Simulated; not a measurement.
# From PBE to G0W0: HfSeS (2H monolayer (Janus)), part 2 of 2

How far does one-shot GW move the PBE gap of HfSeS (2H monolayer (Janus))?

PBE, then G0W0 on it, plane waves, PAW. Known limits of the many-body steps: finite bands, screening cutoff and k mesh; no spin-orbit coupling in G0W0; screening cutoff under 40 eV in some runs; crude mesh.

So far. Step 2 (The PBE band structure): Over mesh and path the gap is 0.981 eV, from k = (0.100, 0.100, 0.000) to k = (0.400, 0.000, 0.000). The least direct gap found is 1.292 eV, at k = (0.400, 0.000, 0.000). On the 6×6×1 mesh alone the same run gives 1.015 eV, so that mesh misses an edge of PBE: 1.015 − 0.981 = +0.034 eV. The program's warnings for this run: xc potential rough in thin density.

In doubt: masses and optical values from hybrid runs of this build are listed as unsure (in some of the runs), which bears on the screening that GW takes from such a start.

**4. Spin-orbit coupling in PBE**

This run has two-component orbitals with spin-orbit coupling.

This step: DFT, PBE with spin-orbit coupling, plane waves, PAW.

The input, input.yaml:

```yaml
crystal:
  lattice:
    - [3.6118095784, 0.0, 0.0]
    - [-1.8059047892, 3.1279188485, 0.0]
    - [0.0, 0.0, 29.7]
  atoms:
    - { symbol: Hf, position: [0.3333333333, 0.6666666667, 0.5039189621] }
    - { symbol: S, position: [0.6666666667, 0.3333333333, 0.5545646135] }
    - { symbol: Se, position: [0.6666666667, 0.3333333333, 0.4454353865] }
  periodic: [true, true, false]
kpoints:
  mp_grid: { grid: [9, 9, 1] }
  band_path:
    path:
      - [0, 0, 0]
      - [0.5, 0, 0]
      - [0.3333333333333, 0.3333333333333, 0]
      - [0, 0, 0]
    npoints: 10
hamiltonian:
  xc: pbe
scf:
  occupations: { method: fermi_dirac, width: 0.02 }
  n_extra_bands: 10
magnetization:
  noncollinear: true
  spin_orbit: true
output:
  eigenvalues: true
```

Command:

```console
> dft run input.yaml --threads 8 --pin off --max-ram 13824MiB --backend cpu --events-out ev --progress --plain --runs-dir out
```

Numbers of over 12 decimals in the logs are rounded to 6 here.

Output:

```text
[...]
non-collinear run that drives no moment, with spin-orbit: no starting moment large enough to seed its density (crystal.atoms[].spin), no starting occupations that ask for one, no magnetisation constraint and no magnetic field, so the semilocal B_xc is pinned to zero
Crystal: 3 atoms, lattice volume = 335.534 Å³
Basis set: ecut = 420 eV, 6435 PW (Γ)
Bands: 58, of which v1, the nominal top of the filled ones, is band 48 counted from 1 (47 counted from 0)
Symmetry: 6 space group operations + 6 with time reversal
[...]
k-points: 12 of 81 (time reversal used)
Projection manifold: j_resolved (fully-relativistic pseudo-atomic orbitals)
[...]
SCF iter   1: F=—  HF=-22115.863268 eV  |F-HF|=—  |Δ(HF+E_count)|=         —  Δρ=2.24e-2  dr2=2.93e0  dr2_m=0.00e0 (ungated)  ethr=3.10e-3  |M|=0.00e0 ∫|m|=0.00e0 μB  |m|>n=0.0e0 m-floor=0.0e0 τ_xc=0.0e0  β_m=0.30  ⟨swp⟩=10.6  Hψ=4202  notcnv=0
[...]
spin=Noncollinear: Resta preconditioning applied to the charge; magnetization (m_x, m_y, m_z) channels mix plain (no charge-response kernel on spin).
SCF iter   2: F=—  HF=-22115.229340 eV  |F-HF|=—  |Δ(HF+E_count)|=   6.34e-1  Δρ=1.17e-2  dr2=5.75e-1  dr2_m=0.00e0 (ungated)  ethr=3.10e-3  |M|=0.00e0 ∫|m|=0.00e0 μB  |m|>n=0.0e0 m-floor=0.0e0 τ_xc=0.0e0  β_m=0.38  ⟨swp⟩=4.2  Hψ=1311  notcnv=0  defer=34
[...]
SCF iter  10: F=-22115.099195 eV  HF=-22115.099195 eV  |F-HF|=3.75e-9  |Δ(HF+E_count)|=   2.14e-7  Δρ=1.89e-6  dr2=1.53e-8  dr2_m=0.00e0 (ungated)  ethr=2.08e-10  |M|=0.00e0 ∫|m|=0.00e0 μB  |m|>n=0.0e0 m-floor=0.0e0 τ_xc=0.0e0  ⟨swp⟩=17.5  Hψ=3526  notcnv=0
SCF 1 converged in 10 iterations: F = -22115.099195 eV  dr2 = 1.53e-8
[...]
SCF converged after 10 iterations
Magnetization: |M| = 0.0000 μB,  M = (+0.0000, +0.0000, +0.0000) μB
Absolute magnetization: 0.0000 μB (∫|m|)
  site 0: m = (+0.0000, +0.0000, +0.0000) μB, |m| = 0.0000 μB  (R = 1.06 Å)
  site 1: m = (+0.0000, +0.0000, +0.0000) μB, |m| = 0.0000 μB  (R = 1.06 Å)
  site 2: m = (+0.0000, +0.0000, +0.0000) μB, |m| = 0.0000 μB  (R = 1.12 Å)
Free energy (F): -22115.099195 eV
[...]
Internal energy: -22115.099195 eV  (E = F + TS)
E sigma→0 (E₀):  -22115.099195 eV
Fermi energy:    -6.031491 eV
[...]
--- Band table (eV; the first three rows and the last of 12) ---
  k-point 0: bands = [... 44 lower, -6.6420, -6.6420, -6.4835, -6.4835, -3.9698, -3.9698, -2.5449, -2.5449, ... 6 higher]
  k-point 1: bands = [... 44 lower, -6.8559, -6.7368, -6.5969, -6.5787, -4.2388, -4.2349, -2.7226, -2.6078, ... 6 higher]
  k-point 2: bands = [... 44 lower, -7.0245, -7.0117, -6.7119, -6.6973, -4.9234, -4.9158, -2.7152, -2.5505, ... 6 higher]
  k-point 11: bands = [... 44 lower, -8.2608, -8.0913, -7.0553, -7.0212, -4.8472, -4.5595, -3.2543, -3.2516, ... 6 higher]
```

Elapsed: 23 s, on 8 threads of Arm Neoverse V1, shared host; peak memory 2.8 GiB; 3 min of CPU time.

This step gave:

| Item | Value |
| --- | --- |
| filled bands | 48 |
| gap | 0.9090 eV |
| valence top at | Γ |
| conduction bottom at | k = (0.400, 0.000, 0.000) |
| least direct gap | 1.203 eV |
| cell height | 29.70 Å |
| thickness between outer atoms | 3.241 Å |
| ionisation potential (top face) | 6.469 eV |
| electron affinity (top face) | 5.560 eV |

Over mesh and path the gap is 0.909 eV, from k = Γ to k = (0.400, 0.000, 0.000). The least direct gap found is 1.203 eV, at k = (0.400, 0.000, 0.000). On the 9×9×1 mesh alone the same run gives 0.915 eV, so that mesh misses an edge of PBE+SOC: 0.915 − 0.909 = +0.006 eV. PBE+SOC against PBE: 0.909 − 0.981 = −0.072 eV. The runs also differ in mesh (6×6×1 and 9×9×1), and the valence top lies at another k point, so how much of this comes from spin-orbit coupling alone is not known.

**5. Side by side**

Each gap is the least one over the points named; times are wall times on shared hosts, not benchmarks. A G0W0 time includes the run's own self-consistent start. Rows marked * are further runs, not shown as steps, whose inputs differ from the G0W0 step on the same start in the columns given; solver thresholds can differ too.

| level | mesh | files, cutoff | bands summed, screening | points | gap (eV) | valence top | conduction bottom | least direct gap (eV) | time |
| --- | --- | --- | --- | --- | --- | --- | --- | --- | --- |
| PBE | 6×6×1 | soft_2 PAW, 420 eV | - | mesh and path | 0.981 | (0.100, 0.100, 0.000) | (0.400, 0.000, 0.000) | 1.292 | 2.9 s |
| PBE+SOC | 9×9×1 | soft_2 PAW, 420 eV | - | mesh and path | 0.909 | Γ | (0.400, 0.000, 0.000) | 1.203 | 23 s |
| G0W0@PBE* | 6×6×1 | soft_2 PAW, 420 eV | 97, 21 eV | all 7 irreducible mesh points | 1.782 | Γ | (0.000, -0.500, 0.000) | 2.251 | 13 s |
| G0W0@PBE* | 6×6×1 | soft_2 PAW, 420 eV | 231, 42 eV | all 7 irreducible mesh points | 1.802 | Γ | (0.000, -0.500, 0.000) | 2.242 | 39 s |
| G0W0@PBE | 6×6×1 | soft_2 PAW, 420 eV | 470, 70 eV | all 7 irreducible mesh points | 1.895 | Γ | (0.000, -0.500, 0.000) | 2.318 | 2.7 min |
| G0W0@PBE* | 6×6×1 | soft_2 PAW, 420 eV | 843, 105 eV | all 7 irreducible mesh points | 1.971 | Γ | (0.000, -0.500, 0.000) | 2.384 | 13 min |
| G0W0@PBE* | 9×9×1 | soft_2 PAW, 420 eV | 231, 42 eV | all 12 irreducible mesh points | 1.854 | Γ | (0.000, 0.444, 0.000) | 2.297 | 2.3 min |
| G0W0@PBE* | 3×3×1 | soft_2 PAW, 420 eV | 231, 42 eV | all 3 irreducible mesh points | 1.698 | Γ | (0.000, 0.333, 0.000) | 2.091 | 11 s |

**6. Results**

```yaml
pbe_gap_over_mesh_and_path: 0.981 eV, from k = (0.100, 0.100, 0.000) to k = (0.400, 0.000, 0.000)
g0w0_pbe_gap_over_all_7_irreducible_mesh_points: 1.895 eV, from k = Γ to k = (0.000, -0.500, 0.000)
pbe_soc_gap_over_mesh_and_path: 0.909 eV
gw_settings: 6×6×1 mesh, 446 empty bands, screening to 70 eV
known_limits: finite bands, screening cutoff and k mesh; no spin-orbit coupling in G0W0; screening cutoff under 40 eV in some runs; crude mesh
```

What this shows: Over all 7 irreducible mesh points the G0W0 gap is 1.895 eV, from k = Γ to k = (0.000, -0.500, 0.000). The PBE gap of this run on the mesh is 1.015 eV. The two states that bound the G0W0 gap lie that far apart at the start, so the correction of the gap is 1.895 − 1.015 = +0.880 eV. The valence state moves by −7.018 − (−6.583) = −0.435 eV and the conduction state by −5.123 − (−5.568) = +0.445 eV, on the run's own scale; with 97 bands the edge states move by +0.074 and +0.841 eV, so the split between the edges depends on the bands and cutoff. Over mesh and path, PBE puts the valence top at k = (0.100, 0.100, 0.000) and conduction bottom at k = (0.400, 0.000, 0.000), where no G0W0 correction was computed. The G0W0 gap over the whole zone is therefore not known from this run; at its settings it can only be equal to or under the 1.895 eV found, and no correction is carried over from another point. For the start itself the gap is 0.981 eV over mesh and path and 1.015 eV on the mesh of the G0W0 run. From 97 bands and 21 eV to 843 bands and 105 eV the gap moves by 1.971 − 1.782 = +0.189 eV (rung by rung 1.782, 1.802, 1.895, 1.971 eV); bands and screening cutoff rise together, so their parts are not told apart. A line in one over the bands through the two highest rungs gives 1.971 + (1.971 − 1.895) × 470 / (843 − 470) = 2.067 eV, and through the pair below 1.895 + (1.895 − 1.802) × 231 / (470 − 231) = 1.985 eV. The two differ by 0.082 eV, not under the 0.030 eV asked, so the law does not hold well over these rungs and the limit is not known. With the 9×9×1 mesh in place of the 6×6×1 mesh and all else as in the G0W0@PBE row with 231 bands, the gap differs by 1.854 − 1.802 = +0.052 eV, and that of the start by 0.986 − 1.015 = −0.029 eV; an edge lies at another k point, so this need not be the shift of one pair of states. With the 3×3×1 mesh in place of the 6×6×1 mesh and all else as in the G0W0@PBE row with 231 bands, the gap differs by 1.698 − 1.802 = −0.104 eV, and that of the start by 1.096 − 1.015 = +0.081 eV; an edge lies at another k point, so this need not be the shift of one pair of states. G0W0 on other starts in this series, not shown as steps and not all at these settings: 2.291 eV on HSE06 (6×6×1, soft_2 PAW, 231 bands, 42 eV). PBE+SOC against PBE: 0.909 − 0.981 = −0.072 eV. The runs also differ in mesh (6×6×1 and 9×9×1), and the valence top lies at another k point, so how much of this comes from spin-orbit coupling alone is not known. What spin-orbit coupling does to the G0W0 levels was not computed, so no sum with the G0W0 gap is formed. The G0W0 runs are scalar-relativistic. G0W0 is shown with one set of atomic data (soft_2 PAW), so the error from the files is not known here. A screening cutoff under 40 eV is crude: G0W0@PBE with 97 bands at 21 eV. The 3×3×1 mesh is crude for this cell: the images of its supercell lie only 11 Å apart.

[Paths, hosts, dates, memory and timing lines, banners, echoed tables and standing remarks are left out of the program output.]

[Logs are printed without paths, hosts, clocks, repeated set-up lines and the standing remarks that a program may print on its own settings, such as how far it seeks lower states.]

[Runs of the session that timed out or met a known fault of the program may be left out.]

[Cells called generated may have been cut or substituted from an entry of the Crystallography Open Database or the Materials Project.]

[Hosts, paths, dates, database ids (printed as entryN), source tags and the programs' standing remarks are cut or masked in the printed files.]
